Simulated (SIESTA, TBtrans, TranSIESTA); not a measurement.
# 3 Zr atoms in an Al chain (relaxed at zero bias, lead layers held): electron transport, part 4 of 6

Aim: the current through 3 Zr atoms in an Al chain (relaxed at zero bias, lead layers held) as the bias grows, with the potential solved under bias. The current runs along the third cell vector; the first and last atoms are layers of the leads.

SIESTA 5.4.2, TranSIESTA 5.4.2 and TBtrans 5.4.2; PBE, numerical atomic orbitals (DZP), PseudoDojo norm-conserving files converted to PSML; Green functions with half-infinite leads (the session's first sound run).

So far, transmission at the Fermi level: step 5 (T(E) at 0 V) 1.56. Also open channels of the lead: step 5 2.00.

## (6) Self-consistent junction under bias, bias 0.1 V

This step: PBE, numerical atomic orbitals (DZP), PseudoDojo norm-conserving files converted to PSML; open system by non-equilibrium Green functions (TranSIESTA 5.4.2).

The lower lead's level is set to +0.05 eV and the upper one's to -0.05 eV. The run starts from the density of the voltage before, since a large jump in bias often fails to converge.

The input, DEV.fdf:

```
SystemLabel DEV
NumberOfAtoms 15
NumberOfSpecies 2
%block ChemicalSpeciesLabel
  1 13 Al
  2 40 Zr
%endblock ChemicalSpeciesLabel
LatticeConstant 1.0 Ang
%block LatticeVectors
  9.000000 0.000000 0.000000
  0.000000 9.000000 0.000000
  0.000000 0.000000 36.549600
%endblock LatticeVectors
AtomicCoordinatesFormat Ang
%block AtomicCoordinatesAndAtomicSpecies
  4.500000 4.500000 1.200000 1
  4.500000 4.500000 3.600000 1
  4.500000 4.500000 6.000000 1
  4.500000 4.500000 8.400000 1
  4.500000 4.500000 10.809739 1
  4.500000 4.500000 13.265421 1
  4.500000 4.500000 15.827312 2
  4.500000 4.500000 18.274767 2
  4.500000 4.500000 20.722246 2
  4.500000 4.500000 23.284153 1
  4.500000 4.500000 25.739851 1
  4.500000 4.500000 28.149600 1
  4.500000 4.500000 30.549600 1
  4.500000 4.500000 32.949600 1
  4.500000 4.500000 35.349600 1
%endblock AtomicCoordinatesAndAtomicSpecies
XC.Functional GGA
XC.Authors PBE
PAO.BasisSize DZP
PAO.EnergyShift 0.01 Ry
PAO.SplitNorm 0.15
Mesh.Cutoff 300 Ry
ElectronicTemperature 300 K
Spin non-polarized
MaxSCFIterations 120
SCF.MustConverge true
SCF.DM.Tolerance 0.002
SCF.H.Tolerance 0.03 eV
TS.SCF.DM.Tolerance 0.0001
TS.SCF.H.Tolerance 3.675e-04 Ry
SCF.Mixer.Method Pulay
SCF.Mixer.Weight 0.1
SCF.Mixer.History 4
WriteMullikenPop 1
%block kgrid.MonkhorstPack
  1 0 0 0.0
  0 1 0 0.0
  0 0 5 0.0
%endblock kgrid.MonkhorstPack
%block TS.Elecs
  Left
  Right
%endblock TS.Elecs
%block TS.Elec.Left
  HS ELEC.TSHS
  DM-init bulk
  chemical-potential Left
  semi-inf-direction -A3
  electrode-position 1
  bulk true
  Eta 0.0001 eV
  Out-of-core true
  tbt.Out-of-core false
%endblock TS.Elec.Left
%block TS.Elec.Right
  HS ELEC.TSHS
  DM-init bulk
  chemical-potential Right
  semi-inf-direction +A3
  electrode-position end -1
  bulk true
  Eta 0.0001 eV
  Out-of-core true
  tbt.Out-of-core false
%endblock TS.Elec.Right
%block TS.ChemPots
  Left
  Right
%endblock TS.ChemPots
%block TS.ChemPot.Left
  mu V/2
  contour.eq
    begin
      C-Left
      T-Left
    end
%endblock TS.ChemPot.Left
%block TS.Contour.C-Left
  part circle
  from -70.0 eV + V/2 to -10 kT + V/2
  points 40
  method g-legendre
%endblock TS.Contour.C-Left
%block TS.Contour.T-Left
  part tail
  from prev to inf
  points 10
  method g-fermi
%endblock TS.Contour.T-Left
%block TS.ChemPot.Right
  mu -V/2
  contour.eq
    begin
      C-Right
      T-Right
    end
%endblock TS.ChemPot.Right
%block TS.Contour.C-Right
  part circle
  from -70.0 eV - V/2 to -10 kT - V/2
  points 40
  method g-legendre
%endblock TS.Contour.C-Right
%block TS.Contour.T-Right
  part tail
  from prev to inf
  points 10
  method g-fermi
%endblock TS.Contour.T-Right
TS.Elecs.Neglect.Principal true
TS.Contours.Eq.Pole 2.5 eV
%block TS.Contours.nEq
  neq
%endblock TS.Contours.nEq
%block TS.Contour.nEq.neq
  part line
  from -|V|/2 - 5 kT to |V|/2 + 5 kT
  delta 0.02 eV
  method mid-rule
%endblock TS.Contour.nEq.neq
SaveElectrostaticPotential true
DM.UseSaveDM true
SolutionMethod transiesta
TS.Voltage 0.1 eV
TS.SCF.dQ.Converge false
TS.Contours.nEq.Eta 0.005 eV
```

Started as:

```
> OMP_NUM_THREADS=1 mpirun -n 4 siesta DEV.fdf > main.scf0.1.out
```

Output:

```text
[set-up: chosen lines alone; mixer, timer, moment and ruler lines and repeats of a warning are left out throughout]
                           *  WELCOME TO SIESTA  *
reinit: Reading from file DEV.fdf
reinit: System Label: DEV
Semicore shell(s) with  8 electrons included in the valence for Zr
# WARNING: This information might be incomplete!
siesta: System type = chain
initatomlists: Number of atoms, orbitals, and projectors:     15   213   270
redata: Spin configuration                          = none
redata: Mesh Cutoff                                 =   300.0000 Ry
redata: Max. number of SCF Iter                     =      120
Total number of electrons:    72.000000
siesta: k-grid: Number of k-points = 3
ts: Voltage                                         =    0.1000 Volts
ts: Electronic temperature                          =  300.000000 K
ts: Solution method                                 =    BTD
ts:           >> Electrodes <<
ts: >> Left
ts:   Semi-infinite direction for electrode         = negative wrt. E3
ts:   Chemical shift                                =    0.050000 eV
ts:   Electronic temperature                        =  300.000000 K
ts:   Bulk H, S in electrode region                 =    T
ts: >> Right
ts:   Semi-infinite direction for electrode         = positive wrt. E3
ts:   Chemical shift                                =   -0.050000 eV
ts:   Electronic temperature                        =  300.000000 K
ts:   Bulk H, S in electrode region                 =    T
ts:            >> Residual contour <<
ts:    Number of poles                              =   16
ts:    Number of poles                              =   16
ts:          >> Equilibrium contour <<
ts:         >> non-Equilibrium contour <<
 Left principal cell is perfect!
 Right principal cell is perfect!
Attempting to read DM, EDM from TSDE file... Succeeded...
                     *  WELCOME TO TRANSIESTA  *
InitMesh: MESH = 96 x 96 x 384 = 3538944
InitMesh: Mesh cutoff (required, used) =   300.000   305.070 Ry
[...]
transiesta: Charge distribution, target =     72.00000
Total charge                  [Q]  :     71.96955
Device                        [D]  :     46.66058
Left                          [E1] :    10.71241
Left                 / device [C1] :     1.29829
Right                         [E2] :    10.71241
Right                / device [C2] :     1.29828
Other                         [O]  :      1.28759
Excess charge                [dQ]  : -3.04481E-02
ts-q:         D        E1        C1        E2        C2         dQ
ts-q:    47.275    10.712     1.303    10.712     1.286  0.577E+00
[...]
iscf     Eharris(eV)        E_KS(eV)     FreeEng(eV)     dDmax    Ef(eV) dHmax(eV)
ts-scf:    1    -5093.188686    -5094.412666    -5094.412666  0.132776 -3.986790  7.049318
ts-q:    41.084    10.712     0.974    10.712     1.130 -0.610E+01
ts-scf:    2    -4747.270610    -5011.859557    -5011.859557  0.336230 -3.986790 46.581615
ts-q:    45.364    10.712     1.304    10.712     1.342 -0.128E+01
ts-scf:    3    -5150.629287    -5082.170091    -5082.170091  0.264963 -3.986790 17.841340
ts-q:    46.000    10.712     1.281    10.712     1.311 -0.695E+00
ts-scf:    4    -5096.286633    -5089.714088    -5089.714088  0.093520 -3.986790  7.820697
ts-q:    46.706    10.712     1.291    10.712     1.303  0.130E-01
ts-scf:    5    -5096.115822    -5093.607299    -5093.607299  0.127177 -3.986790  0.471049
ts-q:    46.909    10.712     1.290    10.712     1.304  0.216E+00
ts-scf:    6    -5094.411511    -5094.118106    -5094.118106  0.033921 -3.986790  2.862005
ts-q:    46.637    10.712     1.290    10.712     1.302 -0.583E-01
ts-scf:    7    -5092.143490    -5093.313432    -5093.313432  0.051946 -3.986790  0.384986
ts-q:    46.653    10.712     1.289    10.712     1.302 -0.434E-01
ts-scf:    8    -5093.436399    -5093.372705    -5093.372705  0.005366 -3.986790  0.112261
ts-q:    46.650    10.712     1.289    10.712     1.304 -0.434E-01
ts-scf:    9    -5093.426089    -5093.399616    -5093.399616  0.002648 -3.986790  0.212775
ts-q:    46.656    10.712     1.291    10.712     1.303 -0.376E-01
ts-scf:   10    -5093.447203    -5093.422631    -5093.422631  0.001208 -3.986790  0.147716
ts-q:    46.656    10.712     1.290    10.712     1.304 -0.368E-01
ts-scf:   11    -5093.435212    -5093.428835    -5093.428835  0.002089 -3.986790  0.175467
ts-q:    46.705    10.712     1.289    10.712     1.306  0.121E-01
[... further lines left out ...]
ts-q:    46.663    10.712     1.290    10.712     1.303 -0.319E-01
ts-scf:   20    -5093.413138    -5093.439455    -5093.439455  0.001732 -3.986790  0.015217
ts-q:    46.663    10.712     1.290    10.712     1.303 -0.317E-01
ts-scf:   21    -5093.440823    -5093.440102    -5093.440102  0.000166 -3.986790  0.013364
ts-q:    46.663    10.712     1.290    10.712     1.303 -0.314E-01
ts-scf:   22    -5093.442707    -5093.441347    -5093.441347  0.000096 -3.986790  0.009969
ts-q:    46.664    10.712     1.290    10.712     1.303 -0.306E-01
ts-scf:   23    -5093.448014    -5093.444525    -5093.444525  0.000488 -3.986790  0.003780
ts-q:    46.664    10.712     1.290    10.712     1.303 -0.307E-01
ts-scf:   24    -5093.443466    -5093.444019    -5093.444019  0.000127 -3.986790  0.002275
ts-q:    46.664    10.712     1.290    10.712     1.303 -0.300E-01
ts-scf:   25    -5093.449415    -5093.446572    -5093.446572  0.000732 -3.986790  0.008867
ts-q:    46.664    10.712     1.290    10.712     1.303 -0.300E-01
ts-scf:   26    -5093.446444    -5093.446511    -5093.446511  0.000009 -3.986790  0.008664
ts-q:    46.664    10.712     1.290    10.712     1.303 -0.301E-01
ts-scf:   27    -5093.445633    -5093.446086    -5093.446086  0.000058 -3.986790  0.008303
ts-q:    46.663    10.712     1.290    10.712     1.303 -0.312E-01
ts-scf:   28    -5093.438019    -5093.442282    -5093.442282  0.000484 -3.986790  0.007985
ts-q:    46.664    10.712     1.290    10.712     1.303 -0.306E-01
ts-scf:   29    -5093.445977    -5093.444015    -5093.444015  0.000379 -3.986790  0.000780
ts-q:    46.664    10.712     1.290    10.712     1.303 -0.307E-01
ts-scf:   30    -5093.442591    -5093.443327    -5093.443327  0.000236 -3.986790  0.001084
ts-q:    46.664    10.712     1.290    10.712     1.303 -0.308E-01
ts-scf:   31    -5093.442927    -5093.443141    -5093.443141  0.000098 -3.986790  0.002127
SCF Convergence by DM+H criterion
max |DM_out - DM_in|         :     0.0000982052
max |H_out - H_in|      (eV) :     0.0021266779
     Q(TS) - Q(dev)          :    -0.0308103323
SCF cycle converged after 31 iterations
[...]
siesta: E_KS(eV) =            -4847.6646
[...]
Max    0.239158    constrained
[...]
Max    0.130478    constrained
[...]
transiesta: Charge distribution, target =     72.00000
Total charge                  [Q]  :     71.96919
Device                        [D]  :     46.66363
Left                          [E1] :    10.71241
Left                 / device [C1] :     1.28970
Right                         [E2] :    10.71241
Right                / device [C2] :     1.30345
Other                         [O]  :      1.28759
Excess charge                [dQ]  : -3.08103E-02
[...]
siesta: Final energy (eV):
siesta:  Band Struct. =   -1196.854646
siesta:       Kinetic =    1445.563176
siesta:       Hartree =    4557.081880
siesta:         Edftu =       0.000000
siesta:       Eso     =       0.000000
siesta:    Ext. field =       0.000000
siesta:         Exch. =   -1041.490561
siesta:         Corr. =     -94.975313
siesta:     Bulk bias =       0.000000
siesta:   Exch.-corr. =   -1136.465874
siesta:  Ion-electron =  -10773.868949
siesta:       Ion-ion =    1060.025204
siesta:       Ekinion =       0.000000
siesta: D3 dispersion =       0.000000
siesta:         Total =   -4847.664564
ts:         E-dN  =      -0.039005
ts:     Band Stru =   -1040.215960
ts:       Kinetic =    1290.777322
ts:      Ion-elec =  -10864.861673
ts:         Total =   -5093.443141
siesta:         Fermi =      -3.986790
siesta: Atomic forces (eV/Ang):
siesta:      1    0.000000   -0.000000   -0.050309
siesta:      2    0.000000    0.000000    0.009702
siesta:      3    0.000000   -0.000000   -0.013490
siesta:      4   -0.000000    0.000000   -0.086702
siesta:      5    0.000000   -0.000000   -0.038809
siesta:      6   -0.000000    0.000000   -0.028166
siesta:      7   -0.000000   -0.000000   -0.044743
siesta:      8    0.000000    0.000000   -0.063226
siesta:      9   -0.000000   -0.000000    0.130478
siesta:     10    0.000000    0.000000   -0.016994
siesta:     11   -0.000000    0.000000   -0.000710
siesta:     12    0.000000   -0.000000    0.239158
siesta:     13    0.000000   -0.000000    0.002862
siesta:     14    0.000000   -0.000000   -0.005449
siesta:     15   -0.000000    0.000000   -0.060313
siesta: ----------------------------------------
siesta:    Tot    0.000000   -0.000000   -0.026712
[...]
WARNING: BASIS_ENTHALPY and BASIS_HARRIS_ENTHALPY files are deprecated. They will be removed in future releases.
[...]
Mulliken Atomic Populations:
Atom #   charge [q] valence [e]  Species
     1     0.000000    3.000000  Al
     2     0.000006    2.999994  Al
     3     0.000757    2.999243  Al
     4    -0.001817    3.001817  Al
     5     0.021411    2.978589  Al
     6    -0.106098    3.106098  Al
     7     0.227833   11.772167  Zr
     8    -0.251317   12.251317  Zr
     9     0.224453   11.775547  Zr
    10    -0.107922    3.107922  Al
    11     0.031431    2.968569  Al
    12    -0.008434    3.008434  Al
    13     0.000502    2.999498  Al
    14     0.000005    2.999995  Al
    15    -0.000000    3.000000  Al
--------------------
 Total     0.030810
[...]
dhscf: Vacuum level (max, mean) =   -0.042126   -0.433910 eV
[...]
Job completed
Job completed
```

It took 35 s on 4 MPI ranks of Arm Neoverse V2, shared host; peak memory 1.3 GiB.

Numbers from this step:

- excess charge of the open region: -0.0308 e

The potential energy less that at 0 V, bias 0.1 V oscillates, so the rows of the table below give means over windows of 2.38 Å about each position, cut where the curve ends. Its maxima inside the range that stand out by 2 % of the span (Å: eV): 8.4: 0.0470, 12.5: 0.0176, 15.9: 0.0657, 18.3: 0.0314, 20.6: 0.0371, 30.7: -0.0416. Its minima: 6.0: 0.0407, 11.4: 0.0120, 14.0: -0.0103, 17.2: -8.2e-4, 19.4: -0.0102, 28.1: -0.0496.

Electrostatic, mean over the points within 1.5 Å of the atoms' projections. Table of potential energy less that at 0 V, bias 0.1 V by z; means over each step:

z (Å), potential energy less that at 0 V, bias 0.1 V (eV) and a bar from the least value:
```
     1.19     0.0478 ##############################
     3.57     0.0435 #############################
     5.95     0.0411 ############################
     8.33     0.0451 #############################
    10.71     0.0243 #######################
    13.09     0.0043 ################
    15.47     0.0277 ########################
    17.85     0.0157 ####################
    20.23     0.0157 ####################
    22.61     0.0064 #################
    24.99    -0.0234 #######
    27.37    -0.0462 
    29.75    -0.0436 #
    32.13    -0.0428 #
    34.51    -0.0465
```

The open region is not held to a fixed charge; it ends 0.031 electron under neutrality, which can shift levels. Over a third of the bias falls in the electrode layers or within 2 Å of them; a longer scattering region was not tried.

## (7) Transmission and current under bias, bias 0.1 V

This step: PBE, numerical atomic orbitals (DZP), PseudoDojo norm-conserving files converted to PSML; open system by non-equilibrium Green functions (TBtrans 5.4.2).

The transmission is formed anew from the Hamiltonian under bias, and the current is its integral weighted by the difference of the leads' Fermi functions.

The input, TBT.fdf:

```
TS.Voltage 0.1 eV
%block TBT.k
  1 0 0 0.0
  0 1 0 0.0
  0 0 1 0.0
%endblock TBT.k
%block TBT.Contour.line
  from -2.0125 eV to 2.0125 eV
  delta 0.025 eV
  method mid-rule
%endblock TBT.Contour.line
TBT.T.Bulk true
TBT.DOS.Gf true
TBT.T.Eig 3
TBT.Elecs.Eta 0.0001 eV
TBT.DOS.A true
TBT.Current.Orb true
%include DEV.fdf
```

Started as:

```
> OMP_NUM_THREADS=1 mpirun -n 4 tbtrans TBT.fdf > main.tbt0.1.out
```

Output:

```text
[set-up: chosen lines alone; mixer, timer, moment and ruler lines and repeats of a warning are left out throughout]
                           *  WELCOME TO TBtrans  *
reinit: Reading from file TBT.fdf
reinit: System Label: DEV
tbt: Number of transport k-points = 1
tbt: Electronic temperature (reference)             =  300.0000 K
tbt: Voltage                                        =    0.1000 Volts
tbt:           >> Electrodes <<
tbt: >> Left
tbt:   Chemical shift                               =    0.050000 eV
tbt:   Electronic temperature                       =  300.000000 K
tbt:   Electrode self-energy imaginary Eta          =  0.1000E-03 eV
tbt: >> Right
tbt:   Chemical shift                               =   -0.050000 eV
tbt:   Electronic temperature                       =  300.000000 K
tbt:   Electrode self-energy imaginary Eta          =  0.1000E-03 eV
ts:              >> TBtrans contour <<
 Left principal cell is perfect!
 Right principal cell is perfect!
Region (7): [A]-device
  [ 5 -- 11 ]
  [ 1 -- 4 ]
  [ 5 -- 8 ]
  [ 12 -- 15 ]
  [ 8 -- 11 ]
Region (3): [TRI] device region
tbt: [memory] sum of electrode and sparse: 986.652 kB
tbt: Estimated file size of DEV.TBT.nc: 5.890 MB
[...]
Currents (ensure entire Fermi function window):
Left -> Right, V [V] / I [A]: 0.100000     V / 0.611685E-05 A
Left -> Right, V [V] / P [W]: 0.100000     V / -.299640E-06 W
```

Run time: 1.2 s. Hardware: 4 MPI ranks; peak memory 0.19 GiB.

Numbers from this step:

| Item | Value |
| --- | --- |
| transmission at the Fermi level | 1.584 |
| current | 1.22e-5 A, both spins |

One spin; bias 0.1 V; set to 0 where a lead has no channel. The transmission by energy, zero at the mean Fermi level:

| energy (eV) | transmission |
| --- | --- |
| -2.000 | 0.797 |
| -1.900 | 0.903 |
| -1.800 | 0.975 |
| -1.700 | 1.000 |
| -1.600 | 0.978 |
| -1.500 | 0.913 |
| -1.400 | 0.785 |
| -1.300 | 0 |
| -1.200 | 0 |
| -1.100 | 0 |
| -1.000 | 0 |
| -0.900 | 0 |
| -0.800 | 0 |
| -0.700 | 0 |
| -0.600 | 0 |
| -0.500 | 0 |
| -0.400 | 0 |
| -0.300 | 0.838 |
| -0.200 | 1.36 |
| -0.100 | 1.52 |
| 0.000 | 1.58 |
| 0.100 | 1.62 |
| 0.200 | 1.64 |
| 0.300 | 1.65 |
| 0.400 | 1.64 |
| 0.500 | 1.60 |
| 0.600 | 1.53 |
| 0.700 | 1.40 |
| 0.800 | 1.21 |
| 0.900 | 0.961 |
| 1.000 | 0.706 |
| 1.100 | 0.476 |
| 1.200 | 0.304 |
| 1.300 | 0.194 |
| 1.400 | 0.132 |
| 1.500 | 0.100 |
| 1.600 | 0.0820 |
| 1.700 | 0.0651 |
| 1.800 | 0.0401 |
| 1.900 | 0.0103 |
| 2.000 | 0.0844 |

The current is 12.2 μA for both spins, so I/V is 1.58 G0. TBtrans prints one spin, half of that. By hand: Landauer's sum over the window from -0.05 to 0.05 eV: T at five even points is 1.56, 1.57, 1.58, 1.59, 1.60, Simpson's rule gives a mean of 1.58, and I ≈ 77.48 µS × 1.58 × 0.1 V = 12.3 μA, with sharp Fermi edges.

## (8) The open system under bias, bias 0.2 V

This step: PBE, numerical atomic orbitals (DZP), PseudoDojo norm-conserving files converted to PSML; open system by non-equilibrium Green functions (TranSIESTA 5.4.2).

The bias moves on to 0.2 V from the last converged density.

Edit DEV.fdf of step 6 so:

```diff
@@ -138,3 +138,3 @@
 SolutionMethod transiesta
-TS.Voltage 0.1 eV
+TS.Voltage 0.2 eV
 TS.SCF.dQ.Converge false
```

Started as:

```
> OMP_NUM_THREADS=1 mpirun -n 4 siesta DEV.fdf > main.scf0.2.out
```

Output:

```text
[...]
initatomlists: Number of atoms, orbitals, and projectors:     15   213   270
siesta: k-grid: Number of k-points = 3
ts: Voltage                                         =    0.2000 Volts
Attempting to read DM, EDM from TSDE file... Succeeded...
InitMesh: MESH = 96 x 96 x 384 = 3538944
[...]
iscf     Eharris(eV)        E_KS(eV)     FreeEng(eV)     dDmax    Ef(eV) dHmax(eV)
[...]
ts-scf:   48    -5093.547671    -5093.548475    -5093.548475  0.000136 -3.986790  0.001932
ts-q:    46.674    10.712     1.279    10.712     1.303 -0.316E-01
[...]
ts-q:    46.675    10.712     1.279    10.712     1.303 -0.315E-01
ts-scf:   51    -5093.549106    -5093.549132    -5093.549132  0.000007 -3.986790  0.000655
[...]
SCF Convergence by DM+H criterion
max |DM_out - DM_in|         :     0.0000071956
max |H_out - H_in|      (eV) :     0.0006545081
     Q(TS) - Q(dev)          :    -0.0314832476
SCF cycle converged after 51 iterations
Total charge                  [Q]  :     71.96852
Excess charge                [dQ]  : -3.14832E-02
siesta:         Total =   -4847.770555
siesta:         Fermi =      -3.986790
dhscf: Vacuum level (max, mean) =    0.007873   -0.420012 eV
Job completed
```

The job ended after 54 s (4 MPI ranks; peak memory 1.3 GiB).

The potential energy less that at 0 V, bias 0.2 V oscillates, so the rows of the table below give means over windows of 2 Å about each position, cut where the curve ends. Its maxima inside the range that stand out by 2 % of the span (Å: eV): 8.8: 0.0926, 12.5: 0.0360, 15.9: 0.185, 18.3: 0.0887, 20.6: 0.0922, 30.7: -0.0811. Its minima: 6.2: 0.0778, 11.3: 0.0177, 13.9: -0.0141, 17.0: 0.0147, 19.5: -0.00597, 27.2: -0.0999.

Electrostatic, mean over the points within 1.5 Å of the atoms' projections. Table of potential energy less that at 0 V, bias 0.2 V by z; means over each step:

| z (Å) | potential energy less that at 0 V, bias 0.2 V (eV) |
| --- | --- |
| 0 | 0.0979 |
| 2 | 0.0916 |
| 4 | 0.0835 |
| 6 | 0.0786 |
| 8 | 0.0877 |
| 10 | 0.0650 |
| 12 | 0.0266 |
| 14 | -7.3e-4 |
| 16 | 0.104 |
| 18 | 0.0566 |
| 20 | 0.0426 |
| 22 | 0.0442 |
| 24 | -0.0115 |
| 26 | -0.0680 |
| 28 | -0.0960 |
| 30 | -0.0831 |
| 32 | -0.0835 |
| 34 | -0.0903 |
| 36 | -0.0971 |

The open region is not held to a fixed charge; it ends 0.032 electron under neutrality, which can shift levels. Over a third of the bias falls in the electrode layers or within 2 Å of them; a longer scattering region was not tried.

(Part 4 of 6 ends here.)

[Logs are printed without paths, hosts, clocks, repeated set-up lines and the standing remarks that a program may print on its own settings, such as how far it seeks lower states.]

[Hosts, paths, dates, database ids (printed as entryN), source tags and the programs' standing remarks are cut or masked in the printed files.]

[The hand estimate by Mott's formula is printed only where it lies within 25 % of the full integral.]
